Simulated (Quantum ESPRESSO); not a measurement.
## Collinear magnetic orders of K2MnSe2 with Quantum ESPRESSO

Does K2MnSe2 prefer parallel or opposed moments?

Method: LDA with U = 4 eV on Mn d (ortho-atomic projectors); plane waves with GBRV 1.5 LDA potentials, no spin-orbit coupling, in Quantum ESPRESSO 7.5.

**1. Starting point**

It takes space group Ibam (No. 72, orthorhombic). Conventional cell: a = 7.166 Å, b = 13.193 Å, c = 6.440 Å, α = 90.00°, β = 90.00°, γ = 90.00°. Nearest to K lie 6 Se at 3.28 to 3.89 Å and 2 Mn at 3.50 Å. Mn has 4 Se at 2.56 Å nearest. Nearest to Se lie 2 Mn at 2.56 Å and 6 K at 3.28 to 3.89 Å. Farther neighbours and most contacts between anions are not listed.

The cell comes from the Crystallography Open Database.

**2. Run 1 (ferro ++)**

The signs are those of the starting moments on the seeded atoms, the atoms that are given a moment.

Contents of pw.in:

```
&CONTROL
  calculation = 'scf'
  prefix = 'pwscf'
  outdir = './tmp'
  pseudo_dir = './pseudo'
  disk_io = 'nowf'
/
&SYSTEM
  ibrav = 0
  celldm(1) = 8
  nat = 10
  ntyp = 3
  ecutwfc = 40
  ecutrho = 280
  nbnd = 64
  occupations = 'smearing'
  smearing = 'fd'
  degauss = 0.00367493
  nspin = 2
  starting_magnetization(1) = 0
  starting_magnetization(2) = 0.3
  starting_magnetization(3) = 0
/
&ELECTRONS
  conv_thr = 2d-08
  electron_maxstep = 150
  mixing_beta = 0.3
/
ATOMIC_SPECIES
K      39.0983 k_lda_v1.4.uspp.F.UPF
Mn     54.9380 mn_lda_v1.5.uspp.F.UPF
Se     78.9710 se_lda_v1.uspp.F.UPF
CELL_PARAMETERS alat
  -0.8463610880668    1.5581972976367    0.7606147651619
   0.8463610880668   -1.5581972976367    0.7606147651619
   0.8463610880668    1.5581972976367   -0.7606147651619
ATOMIC_POSITIONS crystal
K       0.1463900000    0.3393000000    0.4856900000
K       0.8536100000    0.6607000000    0.5143100000
K       0.3536100000    0.8393000000    0.1929100000
K       0.6463900000    0.1607000000    0.8070900000
Mn      0.2500000000    0.2500000000    0.0000000000
Mn      0.7500000000    0.7500000000    0.0000000000
Se      0.8940800000    0.1982700000    0.0923500000
Se      0.1059200000    0.8017300000    0.9076500000
Se      0.6059200000    0.6982700000    0.3041900000
Se      0.3940800000    0.3017300000    0.6958100000
K_POINTS automatic
4 4 4 0 0 0
HUBBARD {ortho-atomic}
U Mn-3d 4.0000
```

Run with:

```sh
$ OMP_NUM_THREADS=1 mpirun -n 4 pw.x -nk 4 -in pw.in > pw.out
```

The program printed:

```text
Program PWSCF v.7.5 starts

     Message from routine setup:
     using ibrav=0 with symmetry is DISCOURAGED, use correct ibrav instead

     K-points division:     npool     =       4
     Subspace diagonalization in iterative solution of the eigenvalue problem:

     G-vector sticks info
     --------------------
     sticks:   dense  smooth     PW     G-vecs:    dense   smooth      PW
     Sum        3855    2205    683               162591    70217   12267

     Using Slab Decomposition

     bravais-lattice index     =            0
     lattice parameter (alat)  =       8.0000  a.u.
     unit-cell volume          =    2054.3424 (a.u.)^3
     number of atoms/cell      =           10
     number of atomic types    =            3
     number of electrons       =        90.00
     number of Kohn-Sham states=           64
     kinetic-energy cutoff     =      40.0000  Ry
     charge density cutoff     =     280.0000  Ry
     scf convergence threshold =      2.0E-08
     mixing beta               =       0.3000
     number of iterations used =            8  plain     mixing
     Exchange-correlation= SLA  PZ   NOGX NOGC
                           (   1   1   0   0   0   0   0)
     Hubbard projectors: ortho-atomic
     Hubbard parameters of DFT+U (Dudarev formulation) in eV:
     U(Mn-3d) =  4.0000

     Internal variables: lda_plus_u =T, lda_plus_u_kind = 0

     Internal variables: orbital_resolved =F, hub_pot_fix =F, apply_U = F

     celldm(1)=   8.000000  celldm(2)=   0.000000  celldm(3)=   0.000000
     celldm(4)=   0.000000  celldm(5)=   0.000000  celldm(6)=   0.000000

     crystal axes: (cart. coord. in units of alat)
               a(1) = (  -0.846361   1.558197   0.760615 )
               a(2) = (   0.846361  -1.558197   0.760615 )
               a(3) = (   0.846361   1.558197  -0.760615 )

     reciprocal axes: (cart. coord. in units 2 pi/alat)
               b(1) = (  0.000000  0.320884  0.657363 )
               b(2) = (  0.590764 -0.000000  0.657363 )
               b(3) = (  0.590764  0.320884  0.000000 )

     PseudoPot. # 1 for K  read from file:
     k_lda_v1.4.uspp.F.UPF
     Pseudo is Ultrasoft + core correction, Zval =  9.0
     Generated by new atomic code, or converted to UPF format
     Using radial grid of  841 points,  6 beta functions with:
                l(1) =   0
                l(2) =   0
                l(3) =   1
                l(4) =   1
                l(5) =   2
                l(6) =   2
     Q(r) pseudized with  6 coefficients,  rinner =    1.500   1.500   1.500
                                                       1.500   1.500

     PseudoPot. # 2 for Mn read from file:
     mn_lda_v1.5.uspp.F.UPF
     Pseudo is Ultrasoft + core correction, Zval = 15.0
     Generated by new atomic code, or converted to UPF format
     Using radial grid of  859 points,  6 beta functions with:
                l(1) =   0
                l(2) =   0
                l(3) =   1
                l(4) =   1
                l(5) =   2
                l(6) =   2
     Q(r) pseudized with  8 coefficients,  rinner =    0.950   0.950   0.950
                                                       0.950   0.950

     PseudoPot. # 3 for Se read from file:
     se_lda_v1.uspp.F.UPF
     Pseudo is Ultrasoft + core correction, Zval =  6.0
     Generated by new atomic code, or converted to UPF format
     Using radial grid of  877 points,  6 beta functions with:
                l(1) =   0
                l(2) =   0
                l(3) =   1
                l(4) =   1
                l(5) =   2
                l(6) =   2
     Q(r) pseudized with  8 coefficients,  rinner =    1.300   1.300   1.300
                                                       1.300   1.300

     atomic species   valence    mass     pseudopotential
     K                 9.00    39.09830     K ( 1.00)
     Mn               15.00    54.93800     Mn( 1.00)
     Se                6.00    78.97100     Se( 1.00)

     Starting magnetic structure
     atomic species   magnetization
     K               0.000
     Mn              0.300
     Se              0.000

      8 Sym. Ops., with inversion, found ( 4 have fractional translation)

   Cartesian axes

     site n.     atom                  positions (alat units)
         1        K      tau(   1) = (   0.5743406   0.4562090   0.0000000  )
         2        K      tau(   2) = (   0.2720205   1.1019883   0.7606148  )
         3        K      tau(   3) = (   0.5743406  -0.4562090   0.7606148  )
         4        K      tau(   4) = (   0.2720205   2.0144063   0.0000000  )
         5        Mn     tau(   5) = (   0.0000000   0.0000000   0.3803074  )
         6        Mn     tau(   6) = (   0.0000000   0.0000000   1.1409221  )
         7        Se     tau(   7) = (  -0.5107451   1.2281088   0.7606148  )
         8        Se     tau(   8) = (   1.3571062   0.3300885   0.0000000  )
         9        Se     tau(   9) = (   0.3356160   0.3300885   0.7606148  )
        10        Se     tau(  10) = (   0.5107451   1.2281088  -0.0000000  )

     number of k points=    18  Fermi-Dirac smearing, width (Ry)=  0.0037
                       cart. coord. in units 2pi/alat
        k(    1) = (   0.0000000   0.0000000   0.0000000), wk =   0.0156250
        k(    2) = (   0.1476911   0.0802209   0.0000000), wk =   0.0625000
        k(    3) = (  -0.2953822  -0.1604418   0.0000000), wk =   0.0312500
        k(    4) = (   0.1476911  -0.0000000   0.1643407), wk =   0.0625000
        k(    5) = (   0.2953822   0.0802209   0.1643407), wk =   0.1250000
        [... 13 further k-points ...]

     Dense  grid:   162591 G-vectors     FFT dimensions: (  90,  90,  90)

     Smooth grid:    70217 G-vectors     FFT dimensions: (  64,  64,  64)

     Check: negative core charge=   -0.000012
     Generating pointlists ...
     new r_m :   0.3195 (alat units)  2.5559 (a.u.) for type    1
     new r_m :   0.2496 (alat units)  1.9971 (a.u.) for type    2
     new r_m :   0.2496 (alat units)  1.9971 (a.u.) for type    3

     Initial potential from superposition of free atoms

     starting charge      86.9885, renormalised to      90.0000

     STARTING HUBBARD OCCUPATIONS:

     =================== HUBBARD OCCUPATIONS ===================
     ------------------------ ATOM    5 ------------------------
     Tr[ns(  5)] (up, down, total) =   5.00000  0.00000  5.00000
     Atomic magnetic moment for atom   5 =   5.00000
     [... lines left out ...]
     ------------------------ ATOM    6 ------------------------
     Tr[ns(  6)] (up, down, total) =   5.00000  0.00000  5.00000
     Atomic magnetic moment for atom   6 =   5.00000
     [... lines left out ...]
     Number of occupied Hubbard levels =   10.0000

     Atomic wfc used for Hubbard projectors are orthogonalized

     Starting wfcs are   74 randomized atomic wfcs

     Self-consistent Calculation

     iteration #  1     ecut=    40.00 Ry     beta= 0.30
     Davidson diagonalization with overlap
     ethr =  1.00E-02,  avg # of iterations =  6.8

     =================== HUBBARD OCCUPATIONS ===================
     ------------------------ ATOM    5 ------------------------
     Tr[ns(  5)] (up, down, total) =   4.66294  0.11894  4.78187
     Atomic magnetic moment for atom   5 =   4.54400
     [... lines left out ...]
     ------------------------ ATOM    6 ------------------------
     Tr[ns(  6)] (up, down, total) =   4.66294  0.11894  4.78187
     Atomic magnetic moment for atom   6 =   4.54400
     [... lines left out ...]
     Number of occupied Hubbard levels =    9.5637

     total energy              =    -822.86811459 Ry
     estimated scf accuracy    <       2.91676442 Ry

     total magnetization       =     9.97 Bohr mag/cell
     absolute magnetization    =    10.04 Bohr mag/cell

     iteration #  2     ecut=    40.00 Ry     beta= 0.30
     Davidson diagonalization with overlap
     ethr =  3.24E-03,  avg # of iterations =  2.2

     total energy              =    -823.38134958 Ry
     estimated scf accuracy    <       0.23246028 Ry

     total magnetization       =    10.00 Bohr mag/cell
     absolute magnetization    =    10.04 Bohr mag/cell

     iteration #  3     ecut=    40.00 Ry     beta= 0.30
     Davidson diagonalization with overlap
     ethr =  2.58E-04,  avg # of iterations =  7.1

     total energy              =    -823.42106461 Ry
     estimated scf accuracy    <       0.05302336 Ry

     total magnetization       =    10.00 Bohr mag/cell
     absolute magnetization    =    10.02 Bohr mag/cell

     [... further iterations left out ...]

     iteration #  9     ecut=    40.00 Ry     beta= 0.30
     Davidson diagonalization with overlap
     ethr =  1.28E-08,  avg # of iterations = 14.8

     negative rho (up, down):  0.000E+00 5.015E-04

     total energy              =    -823.43253600 Ry
     estimated scf accuracy    <       0.00000741 Ry

     total magnetization       =    10.00 Bohr mag/cell
     absolute magnetization    =    10.04 Bohr mag/cell

     iteration # 10     ecut=    40.00 Ry     beta= 0.30
     Davidson diagonalization with overlap
     ethr =  8.23E-09,  avg # of iterations =  2.8

     negative rho (up, down):  0.000E+00 5.016E-04

     total energy              =    -823.43253808 Ry
     estimated scf accuracy    <       0.00000022 Ry

     total magnetization       =    10.00 Bohr mag/cell
     absolute magnetization    =    10.04 Bohr mag/cell

     iteration # 11     ecut=    40.00 Ry     beta= 0.30
     Davidson diagonalization with overlap
     ethr =  2.49E-10,  avg # of iterations = 13.4

     negative rho (up, down):  0.000E+00 5.016E-04

     total energy              =    -823.43253876 Ry
     estimated scf accuracy    <       0.00000015 Ry

     total magnetization       =    10.00 Bohr mag/cell
     absolute magnetization    =    10.04 Bohr mag/cell

     iteration # 12     ecut=    40.00 Ry     beta= 0.30
     Davidson diagonalization with overlap
     ethr =  1.61E-10,  avg # of iterations =  1.9

     negative rho (up, down):  0.000E+00 5.011E-04

     Magnetic moment per site  (integrated on atomic sphere of radius R)
     atom   1 (R=0.319)  charge=  7.9509  magn=  0.0125
     atom   2 (R=0.319)  charge=  7.9509  magn=  0.0125
     atom   3 (R=0.319)  charge=  7.9509  magn=  0.0125
     atom   4 (R=0.319)  charge=  7.9509  magn=  0.0125
     atom   5 (R=0.250)  charge= 13.1580  magn=  4.3526
     atom   6 (R=0.250)  charge= 13.1580  magn=  4.3526
     atom   7 (R=0.250)  charge=  3.9356  magn=  0.0409
     atom   8 (R=0.250)  charge=  3.9356  magn=  0.0409
     atom   9 (R=0.250)  charge=  3.9356  magn=  0.0409
     atom  10 (R=0.250)  charge=  3.9356  magn=  0.0409

     End of self-consistent calculation

     =================== HUBBARD OCCUPATIONS ===================
     ------------------------ ATOM    5 ------------------------
     Tr[ns(  5)] (up, down, total) =   4.95471  0.33648  5.29119
     Atomic magnetic moment for atom   5 =   4.61824
     [... lines left out ...]
     ------------------------ ATOM    6 ------------------------
     Tr[ns(  6)] (up, down, total) =   4.95471  0.33648  5.29119
     Atomic magnetic moment for atom   6 =   4.61824
     [... lines left out ...]
     Number of occupied Hubbard levels =   10.5824

     [... lines left out ...]
     the Fermi energy is     4.9512 ev

!    total energy              =    -823.43253877 Ry
     estimated scf accuracy    <       0.00000002 Ry
     smearing contrib. (-TS)   =      -0.00000000 Ry
     internal energy E=F+TS    =    -823.43253877 Ry

     The total energy is F=E-TS. E is the sum of the following terms:
     one-electron contribution =    -525.84137128 Ry
     hartree contribution      =     284.08127745 Ry
     xc contribution           =    -205.57921843 Ry
     ewald contribution        =    -376.19765926 Ry
     Hubbard energy            =       0.10443274 Ry

     total magnetization       =    10.00 Bohr mag/cell
     absolute magnetization    =    10.04 Bohr mag/cell

     convergence has been achieved in  12 iterations

=------------------------------------------------------------------------------=
   JOB DONE.
=------------------------------------------------------------------------------=
```

Elapsed: 3.2 min, on 4 MPI ranks of Intel Xeon Platinum 8375C at 2.90GHz (Ice Lake), shared host; peak memory 1.7 GiB; 13 min of CPU time.

Spin moment in the atom's sphere by atom:

| atom | spin moment in the atom's sphere (μB) |
| --- | --- |
| K1 | 0.01 |
| K2 | 0.01 |
| K3 | 0.01 |
| K4 | 0.01 |
| Mn5 | 4.35 |
| Mn6 | 4.35 |
| Se7 | 0.04 |
| Se8 | 0.04 |
| Se9 | 0.04 |
| Se10 | 0.04 |

Read from the output:

* smearing term TS: 1.27e-8 eV
* magnetization: 10 μB
* absolute magnetization: 10.04 μB
* final state: ferromagnetic

Spin density in the ab plane of the conventional cell at fractional z = 0.000, with atoms of K and Se within 0.2 Å of it.

Values in units of 1e-2 e/Å³, 13 rows by 16 columns, each cell a mean:
```
 0.6 -0.4 -0.5  0.3  1.3  1.0  0.5  0.2  0.1  0.1  0.1  0.0  0.0  0.2  0.7  1.1
 0.0  0.6  1.0  1.6  0.8  1.1  0.6  0.3  0.1  0.1  0.2  0.1  0.1  0.1  0.1  0.0
 0.2  0.6  1.1  1.0  0.6  0.4  0.2  0.1  0.1  0.1  0.2  0.1  0.1  0.1  0.0  0.1
 0.1  0.1  0.1  0.1  0.1  0.1  0.1  0.1  0.2  0.4  0.6  0.6  0.4  0.3  0.2  0.1
 0.1  0.2  0.3  0.2  0.1  0.0  0.0  0.0  0.2  1.0  1.6  1.5  0.7  0.8  0.5  0.2
 0.1  0.1  0.1  0.0  0.0  0.2  0.5  0.6  0.0 -0.6 -0.4  1.0  1.5  1.4  0.6  0.3
 0.1  0.2  0.3  0.4  0.2 -0.2  0.2  1.2  1.5  0.8  0.1  0.0  0.2  0.2  0.2  0.1
 0.2  0.5  1.1  1.7  1.4  0.4 -0.4 -0.3  0.2  0.4  0.3  0.1  0.0  0.1  0.1  0.1
 0.2  0.3  0.6  0.7  0.9  1.5  1.4  0.4  0.0  0.0  0.0  0.0  0.2  0.2  0.3  0.1
 0.1  0.1  0.2  0.3  0.4  0.4  0.3  0.2  0.1  0.1  0.1  0.2  0.2  0.2  0.2  0.1
 0.1  0.0  0.0  0.1  0.1  0.2  0.2  0.1  0.1  0.2  0.4  0.6  1.0  1.4  1.1  0.4
 0.0  0.1  0.1  0.1  0.1  0.2  0.1  0.1  0.2  0.5  1.0  1.3  1.1  0.8  0.5 -0.1
 1.3  0.9  0.3  0.0  0.0  0.1  0.1  0.1  0.2  0.3  0.6  1.0  0.6 -0.3 -0.4  0.6
```
Columns run along a (7.2 Å), rows up along b (13.2 Å), edges of the conventional cell, whose origin can differ from the input's. Atoms in or near the plane, at fractional coordinates: K at (0.34, 0.15), K at (0.66, 0.85), K at (0.84, 0.35), K at (0.16, 0.65), Se at (0.20, 0.89), Se at (0.80, 0.11), Se at (0.70, 0.61), Se at (0.30, 0.39).

Valence density in the ab plane of the conventional cell at fractional z = 0.000, with atoms of K and Se within 0.2 Å of it. It is the smooth field of the valence electrons, not physical close to the nuclei.

Values in e/Å³, 13 rows by 16 columns, each cell a mean:
```
0.2 0.4 0.6 0.5 0.5 0.3 0.1 0.0 0.0 0.1 0.2 0.2 0.1 0.1 0.1 0.1
0.2 0.6 0.6 1.3 0.6 0.5 0.2 0.1 0.4 1.9 2.6 2.6 0.9 0.1 0.0 0.1
0.1 0.2 0.3 0.4 0.3 0.1 0.1 0.0 0.2 1.1 1.9 1.6 0.5 0.1 0.0 0.0
0.1 0.4 0.8 0.6 0.2 0.0 0.0 0.0 0.0 0.1 0.2 0.2 0.1 0.1 0.0 0.0
0.4 2.4 3.1 3.2 1.1 0.1 0.0 0.1 0.2 0.5 0.6 0.9 0.6 0.4 0.1 0.1
0.1 0.4 0.8 0.7 0.2 0.1 0.1 0.1 0.2 0.6 0.7 1.0 0.6 0.4 0.1 0.1
0.0 0.0 0.1 0.2 0.3 0.3 0.2 0.2 0.1 0.2 0.2 0.2 0.2 0.1 0.0 0.0
0.1 0.1 0.3 0.7 0.9 0.9 0.7 0.4 0.1 0.1 0.1 0.2 0.9 1.4 1.0 0.3
0.1 0.1 0.2 0.5 0.6 0.6 0.5 0.2 0.1 0.0 0.1 0.5 2.5 2.8 2.8 0.9
0.0 0.0 0.0 0.1 0.1 0.1 0.1 0.1 0.0 0.0 0.0 0.1 0.2 0.4 0.3 0.1
0.0 0.0 0.0 0.3 1.7 2.2 2.0 0.6 0.1 0.1 0.1 0.3 0.5 0.5 0.3 0.1
0.1 0.1 0.1 0.4 1.8 2.3 2.0 0.6 0.1 0.1 0.4 0.8 0.8 0.8 0.7 0.4
0.1 0.1 0.1 0.1 0.1 0.1 0.1 0.0 0.0 0.1 0.2 0.4 0.5 0.5 0.4 0.2
```
Columns run along a (7.2 Å), rows up along b (13.2 Å), edges of the conventional cell, whose origin can differ from the input's. Atoms in or near the plane, at fractional coordinates: K at (0.34, 0.15), K at (0.66, 0.85), K at (0.84, 0.35), K at (0.16, 0.65), Se at (0.20, 0.89), Se at (0.80, 0.11), Se at (0.70, 0.61), Se at (0.30, 0.39).

(Continued in part 2 of 2.)

[Logs and program files are shortened in this print: banners, set-up blocks, solver, clock and traceback lines can be left out without a mark of their own.]

[Logs are printed without paths, hosts, clocks, repeated set-up lines and the standing remarks that a program may print on its own settings, such as how far it seeks lower states.]

[Hosts, paths, dates, database ids (printed as entryN), source tags and the programs' standing remarks are cut or masked in the printed files.]

[Where a cell is said to come from a database of computed structures, the database is the Materials Project.]
